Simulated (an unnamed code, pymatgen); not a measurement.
**Li2CoCl2F2: calculated diffraction lines**

Space group Cmmm (no. 65), a = 6.3228 Å, b = 9.7839 Å, c = 3.1469 Å.

```csv
site,atom,x,y,z
2a,Co,0,0,0
4h,Cl,0.2646,0,1/2
4i,F,1/2,0.2832,0
4f,Li,1/4,1/4,1/2
```

A made-up structure: cell and coordinates come from a PBEsol relaxation of a made-up starting structure.

Give the powder pattern for Cu Kα (mean) X-rays, λ = 1.54184 Å, 2θ from 10° to 75° (lines of intensity 2 or more; isotropic B of 0.74 Å² (Co), 1.15 Å² (Cl), 1.18 Å² (F) and 1.41 Å² (Li)).

```
2θ (°)   d (Å)      I  hkl
16.694  5.3104  100.0  110
18.134  4.8920   80.8  020
30.850  2.8984    5.4  130
33.090  2.7072   50.1  111
33.757  2.6552    4.3  220
33.871  2.6466    4.6  021
36.743  2.4460   43.8  040
40.444  2.2303   72.8  201
42.398  2.1319    8.7  131
43.946  2.0603   13.9  310
44.654  2.0293   24.2  221
48.713  1.8693    9.6  150
51.636  1.7701    3.7  330
53.133  1.7237    5.0  311
55.781  1.6480   40.2  241
56.428  1.6307    4.3  060
57.330  1.6071   13.7  151
58.380  1.5807    9.3  400
58.676  1.5734    9.6  002
61.463  1.5086    4.5  112
61.666  1.5041    3.8  420
61.952  1.4979    4.1  022
65.041  1.4340    5.3  350
70.998  1.3276    7.8  440
71.265  1.3233    8.1  042
71.698  1.3163    7.2  261
72.426  1.3049    3.1  351
```

The strongest lines are 110 at 16.69°, 020 at 18.13° and 201 at 40.44°. These are simulated lines (pymatgen; kinematic powder X-ray diffraction, neutral independent atoms without anomalous dispersion, Lorentz-polarisation factor of an unpolarised beam without monochromator).

Intensity goes as |F|² × multiplicity × Lorentz-polarisation factor, with F = Σ f exp(−B s²) × Σ exp 2πi(hx + ky + lz) over the elements, s = sin θ/λ (f in electrons):

| hkl | s (Å⁻¹) | Co: f·T × phase sum | Cl: f·T × phase sum | F: f·T × phase sum | Li: f·T × phase sum | abs F | m | LP | I |
| --- | --- | --- | --- | --- | --- | --- | --- | --- | --- |
| 110 | 0.094 | 24.78 × (2.00) | 15.25 × (-0.37) | 8.28 × (0.83) | 2.24 × (0.00) | 50.8 | 4 | 92.0 | 100.0 |
| 201 | 0.224 | 19.51 × (2.00) | 10.66 × (3.93) | 5.92 × (4.00) | 1.56 × (4.00) | 110.9 | 4 | 14.1 | 72.8 |
| 221 | 0.246 | 18.62 × (2.00) | 10.00 × (3.93) | 5.49 × (-3.66) | 1.49 × (-4.00) | 50.5 | 8 | 11.3 | 24.2 |

For 110, |F| is 33 % of what all atoms in phase would give; for 221 it is 48 %.

Give the powder pattern for neutrons of λ = 1.1545 Å, 2θ from 2° to 55° (lines of intensity 1 or more; isotropic B of 0.68 Å² (Co), 0.75 Å² (Cl), 0.85 Å² (F) and 1.01 Å² (Li)).

```tsv
2θ (°)	d (Å)	I	hkl
12.481	5.3104	4.1	110
13.553	4.8920	42.2	020
22.976	2.8984	4.4	130
24.623	2.7072	9.6	111
25.113	2.6552	98.6	220
25.196	2.6466	100.0	021
27.301	2.4460	29.2	040
30.001	2.2303	61.8	201
32.541	2.0603	6.3	310
33.052	2.0293	26.7	221
34.722	1.9346	1.4	240
34.784	1.9312	1.6	041
35.974	1.8693	5.6	150
41.007	1.6480	49.8	241
41.464	1.6307	9.2	060
42.100	1.6071	14.5	151
42.838	1.5807	14.0	400
43.046	1.5734	15.1	002
43.945	1.5428	5.8	331
45.136	1.5041	6.2	420
45.335	1.4979	7.3	022
46.946	1.4492	16.5	260
46.994	1.4478	16.9	061
47.475	1.4340	8.8	350
49.347	1.3828	1.8	132
50.045	1.3648	2.8	170
50.348	1.3571	44.2	421
50.485	1.3536	46.8	222
51.546	1.3276	14.4	440
51.727	1.3233	15.9	042
52.020	1.3163	22.4	261
52.510	1.3049	2.3	351
54.908	1.2521	2.0	171
54.984	1.2505	4.3	312
```

The strongest lines are 021 at 25.20°, 220 at 25.11° and 201 at 30.00°. Calculated with pymatgen: kinematic powder neutron diffraction, constant wavelength, bound coherent scattering lengths of natural elements, Lorentz factor 1/(sin² θ cos θ), nuclear scattering alone.

Scattering powers: Co Z = 27, b = 2.49 fm, Cl Z = 17, b = 9.577 fm, F Z = 9, b = 5.654 fm and Li Z = 3, b = -1.9 fm. Li scatters neutrons with a negative length.

What the underlying runs cost (Li2CoCl2F2), all on 4 threads of Arm Neoverse V1, shared host:

| program | run | level | atoms | k-mesh | cutoff | wall time |
| --- | --- | --- | --- | --- | --- | --- |
| pymatgen | X-ray powder pattern | – | – | – | – | 1.7 s |
| pymatgen | neutron powder pattern | – | – | – | – | 2 s |
| unnamed code | cell relaxation | PBEsol, spin-polarised | 7 | 5×5×8 | 420 eV | 74 s |

[Logs are printed without paths, hosts, clocks, repeated set-up lines and the standing remarks that a program may print on its own settings, such as how far it seeks lower states.]

[A formula made up here can match a known compound.]
